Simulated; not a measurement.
# SiC/Be2C/HfN: a contact from a semiconductor to a metal, part 3 of 3

Is SiC/Be2C/HfN a contact for electrons or for holes? The semiconductor is SiC zinc blende(111), undoped, with its far face capped by hydrogen, and the metal is HfN rock salt(111), with Be2C fluorite(111) between them (whole trilayers). After relaxation the nearest pair at the metal is N–Be at 1.65 Å, along the normal. The common net has a side of 3.097 Å, which strains the semiconductor by +0.0 %, the layer between by +1.1 % and the metal by -3.3 %, against typed lattice constants near PBE's. The first steps treat the bulk crystals alone.

PBE DFT, plane waves, PAW files (the session's first sound run).

So far. Step 6 (T(E) from the semiconductor into the metal, atomic …): The semiconductor's channels close between -0.90 and +0.50 eV. In the worse lead the potential repeats within 83 meV, which the program flags as too much for a lead, so the metal lead, which has this step, is on the short side. At one or more of this run's solves the program warned of density in the dipole ramp over its bound, where dipole, forces and levels can be off.

## Step 9: The first cell with another functional

This step: PBEsol DFT, plane waves, PAW files; ballistic transmission by layer matching between semi-infinite leads.

System of this step: SiC/Be2C/HfN. The cell holds 34 atoms: 9 C, 7 Si, 4 Be, 7 N, 6 Hf and 1 H. Its edges and angles: a = 3.097 Å, b = 3.097 Å, c = 54.802 Å, α = 90.0°, β = 90.0°, γ = 120.0°. Regions: left electrode, 14 atoms (7 C and 7 Si); barrier, 6 atoms (4 Be and 2 C); right electrode, 13 atoms (7 N and 6 Hf). Vacuum lies along c.

The first cell is run again with another functional of like gap, which tests the alignment more than the gap.

Contents of input.yaml:

```yaml
crystal:
  lattice:
    - [3.097, 0.0, 0.0]
    - [-1.5485, 2.6820806755, 0.0]
    - [0.0, 0.0, 54.8015228618]
  atoms:
    - { symbol: C, position: [0.66666667, 0.33333333, 0.1478061115] }
    - { symbol: Si, position: [0.0, 0.0, 0.1593406329] }
    - { symbol: C, position: [0.0, 0.0, 0.1939484868] }
    - { symbol: Si, position: [0.33333333, 0.66666667, 0.2054830081] }
    - { symbol: C, position: [0.33333333, 0.66666667, 0.240090862] }
    - { symbol: Si, position: [0.66666667, 0.33333333, 0.2516253833] }
    - { symbol: C, position: [0.66666667, 0.33333333, 0.2862332372] }
    - { symbol: Si, position: [0.0, 0.0, 0.2977677585] }
    - { symbol: C, position: [0.0, 0.0, 0.3323756124] }
    - { symbol: Si, position: [0.33333333, 0.66666667, 0.3439101338] }
    - { symbol: C, position: [0.33333333, 0.66666667, 0.3785179877] }
    - { symbol: Si, position: [0.66666667, 0.33333333, 0.390052509] }
    - { symbol: C, position: [0.66666667, 0.33333333, 0.4248131508] }
    - { symbol: Si, position: [0.0, 0.0, 0.436174939] }
    - { symbol: Be, position: [0.33333333, 0.66666667, 0.479550625] }
    - { symbol: C, position: [0.66666667, 0.33333333, 0.4895366172] }
    - { symbol: Be, position: [0.0, 0.0, 0.5006949468] }
    - { symbol: Be, position: [0.66666667, 0.33333333, 0.5251900383] }
    - { symbol: C, position: [0.0, 0.0, 0.5335698127] }
    - { symbol: Be, position: [0.33333333, 0.66666667, 0.5498244323] }
    - { symbol: "N", position: [0.33333333, 0.66666667, 0.5799510647] }
    - { symbol: Hf, position: [0.66666667, 0.33333333, 0.5997382391] }
    - { symbol: "N", position: [0.0, 0.0, 0.6245399467] }
    - { symbol: Hf, position: [0.33333333, 0.66666667, 0.6493125844] }
    - { symbol: "N", position: [0.66666667, 0.33333333, 0.674085222] }
    - { symbol: Hf, position: [0.0, 0.0, 0.6988578597] }
    - { symbol: "N", position: [0.33333333, 0.66666667, 0.7236304974] }
    - { symbol: Hf, position: [0.66666667, 0.33333333, 0.748403135] }
    - { symbol: "N", position: [0.0, 0.0, 0.7731757727] }
    - { symbol: Hf, position: [0.33333333, 0.66666667, 0.7979484104] }
    - { symbol: "N", position: [0.66666667, 0.33333333, 0.822721048] }
    - { symbol: Hf, position: [0.0, 0.0, 0.8474936857] }
    - { symbol: "N", position: [0.33333333, 0.66666667, 0.8722663234] }
    - { symbol: H, position: [0.66666667, 0.33333333, 0.1277336766] }
kpoints:
  mp_grid: { grid: [12, 12, 1] }
scf:
  occupations: { method: fermi_dirac, width: 0.1 }
  max_iter: 150
hamiltonian:
  xc: pbesol
efield:
  axis: 3
  dipole_correction: true
output:
  transmission:
    kmesh: [18, 18]
    e_range: [-2.5, 2.5]
    de: 0.05
    leads: [[5, 7], [26, 28]]
  dos: { projected: true, e_range: [-6, 5], de: 0.05 }
  write_potential: true
  write_density: true
  volumetric_format: npy
```

Run with:

```
$ dft run input.yaml --threads 4 --pin off --max-ram 10240MiB --backend cpu --events-out ev --progress --plain --runs-dir out
```

The job ended after 3.8 min (4 threads of Arm Neoverse V1, shared host; peak memory 2.8 GiB).

This step gave:

| Item | Value |
| --- | --- |
| free energy | -103208.1124 eV |
| Fermi energy | 9.687 eV |
| potential step in the lower lead | 15.8 meV |
| potential step in the upper lead | 84.5 meV |

One spin. Table of transmission, zone mean by energy, zero at the Fermi level:

| energy (eV) | transmission, zone mean |
| --- | --- |
| -2.50 | 0.0645 |
| -2.40 | 0.103 |
| -2.35 | 0.0606 |
| -2.25 | 0.0953 |
| -2.10 | 0.0191 |
| -2.05 | 0.0336 |
| -1.95 | 0.0117 |
| -1.80 | 0.00711 |
| -1.70 | 0.00620 |
| -1.55 | 0.00682 |
| -1.40 | 0.00826 |
| -1.30 | 0.0119 |
| -1.25 | 0.0155 |
| -1.15 | 0.00554 |
| -1.00 | 0.00680 |
| -0.90 | 0.00460 |
| -0.75 | 0 |
| -0.60 | 0 |
| -0.45 | 0 |
| -0.35 | 0 |
| -0.20 | 0 |
| -0.05 | 0 |
| 0.00 | 0 |
| 0.05 | 0 |
| 0.20 | 0 |
| 0.35 | 0 |
| 0.45 | 9.8e-6 |
| 0.60 | 7.0e-5 |
| 0.75 | 2.0e-4 |
| 0.90 | 2.7e-4 |
| 1.00 | 3.4e-4 |
| 1.15 | 4.7e-4 |
| 1.30 | 6.6e-4 |
| 1.40 | 8.1e-4 |
| 1.55 | 0.00116 |
| 1.70 | 0.00157 |
| 1.80 | 0.00194 |
| 1.95 | 0.00262 |
| 2.10 | 0.00518 |
| 2.25 | 0.00780 |
| 2.35 | 0.00970 |
| 2.50 | 0.0117 |

One spin. The open channels, zone mean by energy, zero at the Fermi level:

| energy (eV) | lower lead | upper lead |
| --- | --- | --- |
| -2.400 | 1.56 | 0.324 |
| -2.200 | 1.37 | 0.417 |
| -2.000 | 1.26 | 0.417 |
| -1.800 | 0.972 | 0.528 |
| -1.600 | 0.731 | 0.620 |
| -1.400 | 0.509 | 0.657 |
| -1.200 | 0.361 | 0.698 |
| -1.000 | 0.157 | 0.864 |
| -0.800 | 0 | 0.957 |
| -0.600 | 0 | 1.07 |
| -0.400 | 0 | 1.07 |
| -0.200 | 0 | 1.09 |
| 0.000 | 0 | 1.19 |
| 0.200 | 0 | 1.30 |
| 0.400 | 0 | 1.5 |
| 0.600 | 0.0278 | 1.5 |
| 0.800 | 0.0648 | 1.57 |
| 1.000 | 0.120 | 1.59 |
| 1.200 | 0.176 | 1.65 |
| 1.400 | 0.213 | 1.59 |
| 1.600 | 0.306 | 1.67 |
| 1.800 | 0.343 | 1.69 |
| 2.000 | 0.361 | 1.59 |
| 2.200 | 0.472 | 1.77 |
| 2.400 | 0.565 | 1.97 |

Projected DOS an atom over height of the atomic layer and energy from the Fermi level. Layers: H C Si C Si C Si C Si C Si C Si C Si Be C Be Be C Be N Hf N Hf N Hf N Hf N Hf N Hf N; projections on atoms miss part of the total, and the computed bands can run out at the top of the range; a column is the mean of 3 neighbouring layers, the last of those left over.

Values in states/eV, 22 rows by 12 columns, each cell a mean:
```
0.26 0.26 0.33 0.30 0.31 0.03 0.01 0.41 1.03 0.67 0.90 0.16
0.27 0.29 0.31 0.23 0.27 0.03 0.02 0.46 1.08 0.66 0.92 0.24
0.21 0.26 0.35 0.29 0.26 0.03 0.01 0.51 0.75 0.50 0.70 0.21
0.17 0.15 0.16 0.15 0.22 0.03 0.01 0.45 0.87 0.58 0.78 0.26
0.09 0.13 0.16 0.13 0.23 0.04 0.01 0.45 0.68 0.44 0.51 0.20
0.04 0.08 0.08 0.08 0.17 0.03 0.01 0.32 0.46 0.31 0.33 0.15
0.03 0.08 0.09 0.08 0.17 0.06 0.03 0.23 0.49 0.34 0.36 0.16
0.01 0.04 0.06 0.04 0.09 0.05 0.03 0.18 0.39 0.29 0.27 0.18
0.00 0.01 0.01 0.01 0.12 0.07 0.07 0.14 0.42 0.27 0.27 0.22
0.00 0.00 0.00 0.01 0.18 0.10 0.14 0.11 0.38 0.21 0.23 0.41
0.00 0.00 0.00 0.04 0.33 0.11 0.18 0.10 0.36 0.24 0.48 2.70
0.04 0.04 0.02 0.06 0.17 0.29 0.49 0.11 0.23 0.18 0.27 1.48
0.16 0.22 0.15 0.20 0.10 0.27 0.42 0.13 0.21 0.17 0.31 1.24
0.23 0.45 0.32 0.39 0.17 0.18 0.22 0.22 0.13 0.09 0.19 0.71
0.32 0.63 0.44 0.61 0.31 0.30 0.24 0.83 0.12 0.07 0.38 1.21
0.34 0.64 0.41 0.64 0.40 0.36 0.30 0.52 0.07 0.07 0.12 0.18
0.34 0.62 0.47 0.61 0.43 0.36 0.30 0.55 0.10 0.11 0.06 0.02
0.30 0.62 0.50 0.59 0.48 0.28 0.24 0.58 0.21 0.30 0.23 0.02
0.32 0.54 0.42 0.52 0.43 0.23 0.18 0.62 0.40 0.47 0.54 0.04
0.33 0.40 0.33 0.42 0.41 0.24 0.26 0.84 0.55 0.80 0.95 0.06
0.39 0.31 0.32 0.38 0.38 0.31 0.32 1.13 1.29 1.51 0.95 0.05
0.35 0.34 0.33 0.39 0.30 0.14 0.08 0.50 0.97 1.28 0.76 0.06
```
Columns: height of the atomic layer (Å) from 7.94 to 47.8 (not evenly spaced); rows upwards: energy from the Fermi level (eV) from -6 to 5.

The semiconductor's channels close between -0.85 and +0.45 eV. In the worse lead the potential repeats within 84 meV, which the program flags as too much for a lead, so the metal lead, which has this step, is on the short side. At one or more of this run's solves the program warned of density in the dipole ramp over its bound, where dipole, forces and levels can be off.

## Step 10: The same cell, other settings

This step: PBE DFT, plane waves, PAW files; ballistic transmission by layer matching between semi-infinite leads; changed: output.transmission.de = 0.2, output.transmission.e_range = [-2, 2].

This run repeats an earlier one, its twin (the mis run, 6 atomic planes between the electrodes), with two settings changed (output.transmission.e_range, output.transmission.de; files written aside). The setting was drawn as a possible misstep, on purpose. Where the input is shown as a difference, that is against the step before, not the twin.

Edit input.yaml of step 9 so:

```diff
@@ -46,3 +46,3 @@
 hamiltonian:
-  xc: pbesol
+  xc: pbe
 efield:
@@ -53,4 +53,4 @@
     kmesh: [18, 18]
-    e_range: [-2.5, 2.5]
-    de: 0.05
+    e_range: [-2, 2]
+    de: 0.2
     leads: [[5, 7], [26, 28]]
```

The job ended after 3 min (4 threads; peak memory 2.8 GiB).

Residual by cycle:

cycle, log10 residual and a bar from the least value:
```
        1        1.8 ##############################
        3        1.3 ############################
        5        1.0 ###########################
        7       -0.5 ######################
        9       -0.7 ######################
       11       -1.0 #####################
       13       -1.4 ###################
       15       -2.2 #################
       17       -2.7 ###############
       19       -4.0 ###########
       21       -5.5 ######
       23       -7.3
```

The run finished. A setting was moved off its sound value on purpose, so it serves as a test and not as the result.

The fault put into the input: an energy step too wide for a conductance (output.transmission.de = 0.2 and output.transmission.e_range = [-2, 2]).

The mean transmission between -2.00 and +2.00 eV (each run's own grid, so a coarse step samples sharp features differently) is 0.00201 against 0.00197 in the twin: a change of +2 %, at 0.73 times the CPU time.

## Step 11: What came out

* valence edge of the semiconductor lead against the Fermi level, 6 planes: -0.90 eV
* conduction edge of the semiconductor lead against the Fermi level, 6 planes: +0.55 eV
* valence edge of the semiconductor lead against the Fermi level, 9 planes: -0.90 eV
* conduction edge of the semiconductor lead against the Fermi level, 9 planes: +0.50 eV
* valence edge of the semiconductor lead against the Fermi level, 12 planes: -0.95 eV
* conduction edge of the semiconductor lead against the Fermi level, 12 planes: +0.50 eV
* valence edge of the semiconductor lead against the Fermi level, PBEsol: -0.85 eV
* conduction edge of the semiconductor lead against the Fermi level, PBEsol: +0.45 eV

**Reading.** The metal's Fermi level lies in the gap of the semiconductor, 0.55 eV under the first conduction channel and 0.90 eV over the last valence one, as read in the lead, away from the contact; bands can bend on the way there. The edges are read from the typed mesh and energy grid, to 0.05 eV at best. Adding 6 atomic planes to the layer under the metal moves the conduction edge by -0.05 eV, about one grid step or less. PBEsol moves the edges to -0.85 and +0.45 eV, 1.30 eV apart on the grid against 1.45 eV. The semiconductor is undoped and only a few nanometres thick, with its far face capped by hydrogen. A semilocal functional narrows gaps, and the two barriers add up to the gap, so their sum is too small. No spin-orbit coupling, phonons, disorder or image charges enter; the interfaces are ordered, one cell wide and lattice-matched by strain. Semilocal gaps are too small, which can bring a band edge of the barrier nearer to the Fermi level than it is.

[Logs are printed without paths, hosts, clocks, repeated set-up lines and the standing remarks that a program may print on its own settings, such as how far it seeks lower states.]

[Hosts, paths, dates, database ids (printed as entryN), source tags and the programs' standing remarks are cut or masked in the printed files.]
